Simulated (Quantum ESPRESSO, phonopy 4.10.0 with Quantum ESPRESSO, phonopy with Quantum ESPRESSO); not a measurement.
## WSe2, 1 layer: zone-centre modes from displaced atoms

Is this structure of WSe2, 1 layer stable at the zone centre?

Program: Quantum ESPRESSO 7.5. Level of theory: DFT LDA, plane waves, GBRV ultrasoft pseudopotentials (first level). Results are calculated unless marked as measured.

This is a report of a sequence of runs, with most program output left out.

### 1. Set-up

The cell holds 3 atoms: 1 W and 2 Se. Cell: a = 3.280 Å, b = 3.280 Å, c = 18.360 Å, α = 90.0°, β = 90.0°, γ = 120.0°. Vacuum lies along c.

Structure file:

```
CELL_PARAMETERS angstrom
1.64000 -2.84056 0.00000
1.64000 2.84056 0.00000
0.00000 0.00000 18.36000
ATOMIC_POSITIONS crystal
W 0.33333 0.66667 0.50000
Se 0.66667 0.33333 0.59150
Se 0.66667 0.33333 0.40850
```

### 2. Relaxing the cell, Quantum ESPRESSO LDA

A level has its own equilibrium cell, which is sought here; levels that aren't relaxed below take the first one's cell. Plane waves with GBRV ultrasoft potentials: the basis doesn't move with the atoms and converges with the cutoff.

relax.py reads:

```python
import os
import numpy as np
from ase.io import read, write
from ase.calculators.espresso import Espresso, EspressoProfile
from ase.constraints import FixSymmetry
from ase.optimize import BFGS
from ase.filters import FrechetCellFilter

def calculator(label):
    return Espresso(profile=EspressoProfile(command='mpirun -n 8 pw.x -nk 8', pseudo_dir=os.path.abspath('pseudo')), directory=label,
                    pseudopotentials={'W': 'W.upf', 'Se': 'Se.upf'}, kpts=(9, 9, 1),
                    input_data=dict(ecutwfc=54.0, ecutrho=324.0, occupations='smearing', smearing='gaussian', degauss=0.002, conv_thr=1e-10,
                                    mixing_beta=0.7, electron_maxstep=200, tprnfor=True, tstress=True))

atoms = read('POSCAR')
atoms.set_constraint(FixSymmetry(atoms, symprec=1e-3))
atoms.calc = calculator('relax')
opt = BFGS(FrechetCellFilter(atoms, mask=[1, 1, 0, 0, 0, 1]), trajectory='relax.traj')
if not opt.run(fmax=0.002, steps=80):
    raise RuntimeError('relaxation not converged')
print('cell', atoms.cell.cellpar().round(4), 'volume per atom', round(atoms.get_volume() / len(atoms), 4))
```

POSCAR reads:

```
W  Se
 1.0000000000000000
     1.6399999999999999   -2.8405633244129582    0.0000000000000000
     1.6399999999999999    2.8405633244129582    0.0000000000000000
     0.0000000000000000    0.0000000000000000   18.3599999999999994
 W   Se 
   1   2
Direct
  0.3333333333333334  0.6666666666666666  0.5000000000000000
  0.6666666666666666  0.3333333333333333  0.5915032679738562
  0.6666666666666666  0.3333333333333333  0.4084967320261438
```

On the command line:

```sh
$ python relax.py
```

Wall time 93 s (8 MPI ranks of Intel Xeon at 2.60GHz (Ice Lake), shared host); 12 min of CPU time.

The steps of the relaxation:

```
step  energy less that of the first step (eV)  largest force (eV/Å)  volume (Å³)
   1                                   0.0000                0.4418       171.06
   2                                  -0.0100                0.2840       170.29
   3                                  -0.0187                0.0713       168.50
   4                                  -0.0189                0.0531       168.46
   5                                  -0.0194                0.0080       167.95
   6                                  -0.0194                0.0061       167.76
   7                                  -0.0194                0.0007       167.71
```

```
cell as run  before  after  change
      a (Å)   3.280  3.248  -1.0 %
      b (Å)   3.280  3.248  -1.0 %
```

The atoms that moved most (Å, along periodic axes as changes of fractional coordinates times the final cell, across vacuum about the mean position):

```
atom     dx     dy      dz  length
 Se2  0.000  0.000  -0.013   0.013
 Se3  0.000  0.000   0.013   0.013
```

Final coordinates:

```xyz
3
Lattice="1.6238 -2.8126 0.0000 1.6238 2.8126 0.0000 0.0000 0.0000 18.3600" Properties=species:S:1:pos:R:3
W     1.6238    0.9375    9.1800
Se    1.6238   -0.9375   10.8475
Se    1.6238   -0.9375    7.5125
```

Worked out from the results:

| Item | Value |
| --- | --- |
| area per atom | 3.045 Å² |

The cutoff is raised for this step, since the stress converges more slowly than the forces and a low one would shrink the cell.

### 3. Forces on displaced atoms, Quantum ESPRESSO LDA (own cell)

At the zone centre all cells move alike, so single atoms of the unit cell are moved, by 0.02 Å along the few directions that symmetry leaves unlike. In this tall cell the chosen directions point almost along c, so the in-plane shifts are only some thousandths of an Å and the in-plane and shear modes carry more noise.

forces.py reads:

```python
import os
import numpy as np
from ase.io import read, write
from ase.calculators.espresso import Espresso, EspressoProfile
from glob import glob

def calculator(label):
    return Espresso(profile=EspressoProfile(command='mpirun -n 8 pw.x -nk 8', pseudo_dir=os.path.abspath('pseudo')), directory=label,
                    pseudopotentials={'W': 'W.upf', 'Se': 'Se.upf'}, kpts=(9, 9, 1),
                    input_data=dict(ecutwfc=40.0, ecutrho=240.0, occupations='smearing', smearing='gaussian', degauss=0.002, conv_thr=1e-10,
                                    mixing_beta=0.7, electron_maxstep=200, tprnfor=True, tstress=False))

forces = []
for name in sorted(glob('POSCAR-*')):
    atoms = read(name, format='vasp')
    atoms.calc = calculator(name.replace('POSCAR', 'disp'))
    forces.append(atoms.get_forces())
    print(name, 'energy', round(atoms.get_potential_energy(), 6), 'eV  largest force', round(float(abs(forces[-1]).max()), 5), 'eV/A', flush=True)
np.save('forces.npy', np.array(forces))
```

POSCAR reads:

```
W  Se
 1.0000000000000000
     1.6238488715323496   -2.8125887493074169    0.0000000000000000
     1.6238488715323500    2.8125887493074173    0.0000000000000000
     0.0000000000000000    0.0000000000000000   18.3599999999999959
 W   Se 
   1   2
Direct
  0.3333333333333334  0.6666666666666667  0.5000000000000000
  0.6666666666666666  0.3333333333333333  0.5908224000000000
  0.6666666666666666  0.3333333333333333  0.4091776000000000
```

displace.py reads:

```python
import phonopy
from phonopy.interface.calculator import read_crystal_structure, write_supercells_with_displacements

cell, info = read_crystal_structure('POSCAR', interface_mode='vasp')
ph = phonopy.Phonopy(cell, supercell_matrix=[1, 1, 1], primitive_matrix='P')
ph.generate_displacements(distance=0.02)
write_supercells_with_displacements('vasp', ph.supercell, ph.supercells_with_displacements)
ph.save('phonopy_disp.yaml')
print(len(ph.supercells_with_displacements), 'displaced supercells of', len(ph.supercell), 'atoms')
```

On the command line:

```sh
$ python displace.py
$ python forces.py
```

Run time: 40 s. Hardware: 8 MPI ranks.

The largest force components lie between 0.32 and 0.60 eV/Å. The forces are taken at 40 Ry, well under the cutoff of the relaxation, so they carry a larger basis error.

### 4. Force constants by phonopy, Quantum ESPRESSO LDA (own cell)

Forces over shifts give the constants, symmetry fills in the rest, and the drift of the forces is removed so that the acoustic modes vanish at Γ.

phonons.py reads:

```python
import numpy as np
import phonopy

ph = phonopy.load('phonopy_disp.yaml', produce_fc=False, is_nac=False)
f = np.load('forces.npy')
ph.forces = f - f.mean(axis=1, keepdims=True)
ph.produce_force_constants()
ph.symmetrize_force_constants()
ph.run_qpoints([[0, 0, 0]])
print('THz', np.round(ph.qpoints.frequencies[0], 3))
ph.set_irreps([0, 0, 0], degeneracy_tolerance=0.05)
ph.show_irreps()
```

On the command line:

```sh
$ python phonons.py
```

Worked out from the results:

```
highest optical zone-centre mode (no LO-TO term) : 313.3 cm⁻¹
lowest optical zone-centre mode                  : 176.3 cm⁻¹
```

No LO-TO term; unit eigenvectors of the mass-weighted matrix. Modes at Γ, with each element's share of the kinetic energy:

```
mode  frequency (cm⁻¹)  W %  Se %
   1               0.0   54    46
   2               0.0   54    46
   3               0.0   54    46
   4             176.3    0   100
   5             176.3    0   100
   6             250.8   46    54
   7             250.8   46    54
   8             251.9    0   100
   9             313.3   46    54
```

Displacements in mode 5 (176.3 cm⁻¹), the largest set to 1:
```
W1   0.00  0.00  0.00
Se2  1.00 -0.03  0.00
Se3 -1.00  0.03  0.00
```

Displacements in mode 6 (250.8 cm⁻¹), the largest set to 1:
```
W1   0.86  0.01  0.00
Se2 -1.00 -0.01  0.00
Se3 -1.00 -0.01  0.00
```

The lowest optical mode at Γ lies at 176 cm⁻¹.

### 5. Relaxing the cell, Quantum ESPRESSO PBEsol

The potential files change with the level, under the same file names as before.

This step: DFT PBEsol, plane waves, GBRV ultrasoft pseudopotentials (Quantum ESPRESSO 7.5).

relax.py is that of step 2.

POSCAR is that of step 3.

On the command line:

```sh
$ python relax.py
```

It took 98 s on 8 MPI ranks.

Step by step:

```
step  energy less that of the first step (eV)  largest force (eV/Å)  volume (Å³)
   1                                   0.0000                0.2843       167.71
   2                                  -0.0045                0.1723       168.23
   3                                  -0.0083                0.0384       169.35
   4                                  -0.0084                0.0418       169.47
   5                                  -0.0087                0.0254       169.98
   6                                  -0.0088                0.0078       170.05
   7                                  -0.0088                0.0004       170.04
```

```
cell as run  before  after  change
      a (Å)   3.248  3.270  +0.7 %
      b (Å)   3.248  3.270  +0.7 %
```

Final coordinates:

```cif
data_structure
_symmetry_space_group_name_H-M 'P 1'
_symmetry_Int_Tables_number 1
_cell_length_a 3.2702
_cell_length_b 3.2702
_cell_length_c 18.3600
_cell_angle_alpha 90.000
_cell_angle_beta 90.000
_cell_angle_gamma 120.000
_cell_volume 170.04
loop_
_atom_site_label
_atom_site_type_symbol
_atom_site_fract_x
_atom_site_fract_y
_atom_site_fract_z
_atom_site_occupancy
W1 W 0.33333 0.66667 0.50000 1
Se2 Se 0.66667 0.33333 0.59119 1
Se3 Se 0.66667 0.33333 0.40881 1
```

Numbers from this step:

```yaml
area_per_atom: 3.087 Å²
```

The cutoff is raised for this step, since the stress converges more slowly than the forces and a low one would shrink the cell.

### 6. Forces on displaced atoms, Quantum ESPRESSO PBEsol (own cell)

In this tall cell the chosen directions point almost along c, so the in-plane shifts are only some thousandths of an Å and the in-plane and shear modes carry more noise.

forces.py is that of step 3.

POSCAR reads:

```
W  Se
 1.0000000000000000
     1.6350917001633412   -2.8320618997170839    0.0000000000000000
     1.6350917001633412    2.8320618997170839    0.0000000000000000
     0.0000000000000000    0.0000000000000000   18.3599999999999959
 W   Se 
   1   2
Direct
  0.3333333333333333  0.6666666666666666  0.5000000000000000
  0.6666666666666666  0.3333333333333333  0.5911932000000000
  0.6666666666666666  0.3333333333333333  0.4088068000000000
```

displace.py is that of step 3.

On the command line:

```sh
$ python displace.py
$ python forces.py
```

Run time: 41 s. Hardware: 8 MPI ranks.

The largest force components lie between 0.31 and 0.59 eV/Å. The forces are taken at 40 Ry, well under the cutoff of the relaxation, so they carry a larger basis error.

### 7. From forces to phonons, Quantum ESPRESSO PBEsol (own cell)

phonons.py is that of step 4.

On the command line:

```sh
$ python phonons.py
```

Worked out from the results:

| Property | Result |
| --- | --- |
| highest optical zone-centre mode (no LO-TO term) | 309.3 cm⁻¹ |
| lowest optical zone-centre mode | 173.8 cm⁻¹ |

No LO-TO term; unit eigenvectors of the mass-weighted matrix. The modes at Γ (shares of kinetic energy by element, %):

```
mode  frequency (cm⁻¹)  W %  Se %
   1               0.0   54    46
   2               0.0   54    46
   3               0.0   54    46
   4             173.8    0   100
   5             173.8    0   100
   6             247.3   46    54
   7             247.3   46    54
   8             248.7    0   100
   9             309.3   46    54
```

The highest optical mode goes from 313 cm⁻¹ in the first level to 309 cm⁻¹, in a cell 1.4 % larger, which alone would push it that way.

### 8. The two compared: Quantum ESPRESSO LDA GBRV ultrasoft 40 (own cell) and Quantum ESPRESSO PBEsol GBRV ultrasoft 40 (own cell)

Modes are matched by rank at each shared wavevector, so modes of unlike symmetry can be paired where their order differs.

Numbers from this step:

```yaml
root_mean_square_difference: 3.29 cm⁻¹
largest_difference: 4 cm⁻¹
```

Mode numbers are those of the first run; the acoustic modes at Γ are left out. Frequencies side by side, by row:

```
q (reciprocal lattice)  mode  Quantum ESPRESSO LDA GBRV ultrasoft 40 (own cell) (cm⁻¹)  Quantum ESPRESSO PBEsol GBRV ultrasoft 40 (own cell) (cm⁻¹)
                 0 0 0     4                                                     176.3                                                        173.8
                 0 0 0     5                                                     176.3                                                        173.8
                 0 0 0     6                                                     250.8                                                        247.3
                 0 0 0     7                                                     250.8                                                        247.3
                 0 0 0     8                                                     251.9                                                        248.7
                 0 0 0     9                                                     313.3                                                        309.3
```

The largest difference on the solved modes is 4.0 cm⁻¹, 1.3 % of the first level's highest frequency, between 313 and 309 cm⁻¹ as paired by rank.

### 9. All levels side by side

Results and cost are set side by side.

Optical modes at the zone centre, no LO-TO term; the CPU times of displaced-cell rows hold their relaxation where they had one. Levels:

```
                                               level  volume (Å³/atom)  highest (cm⁻¹)  median (cm⁻¹)  lowest optical (cm⁻¹)  imaginary modes  CPU time (s)
   Quantum ESPRESSO LDA GBRV ultrasoft 40 (own cell)              55.9           313.3          250.8                  176.3                0          1034
Quantum ESPRESSO PBEsol GBRV ultrasoft 40 (own cell)             56.68           309.3          247.3                  173.8                0          1079
```

The highest mode spans 309.3 to 313.3 cm⁻¹ over the rows.

### 10. What came out

- space group after relaxation: P-6m2
- highest and lowest optical mode, Quantum ESPRESSO LDA GBRV ultrasoft 40 (own cell): 313 and 176 cm⁻¹
- highest and lowest optical mode, Quantum ESPRESSO PBEsol GBRV ultrasoft 40 (own cell): 309 and 174 cm⁻¹
- highest optical zone-centre mode (no LO-TO term) (first level): 313.3 cm⁻¹

**Reading.** With Quantum ESPRESSO LDA the optical modes of WSe2 at the zone centre run from 176 to 313 cm⁻¹, so it is stable at Γ. Each in its own relaxed cell, Quantum ESPRESSO PBEsol GBRV ultrasoft 40 misses Quantum ESPRESSO LDA GBRV ultrasoft 40 by 1.1 % of its highest frequency (root mean square). Where modes are paired by rank, a crossing of modes can hide larger changes than these shares show. No row of the table has an imaginary mode at the zone centre; other wavevectors were not solved. These are harmonic frequencies at zero temperature: anharmonic shifts and linewidths and thermal expansion are left out. Spin-orbit coupling is left out, which can matter for the heavy elements here. The sheet is repeated along c with vacuum between and no cut of the Coulomb interaction. The cell holds a single layer. Volumes include the vacuum, so their changes are changes of area.

[Host names and launcher messages were left out of these logs when they were recorded.]

[Logs are printed without paths, hosts, clocks, repeated set-up lines and the standing remarks that a program may print on its own settings, such as how far it seeks lower states.]

[Hosts, paths, dates, database ids (printed as entryN), source tags and the programs' standing remarks are cut or masked in the printed files.]
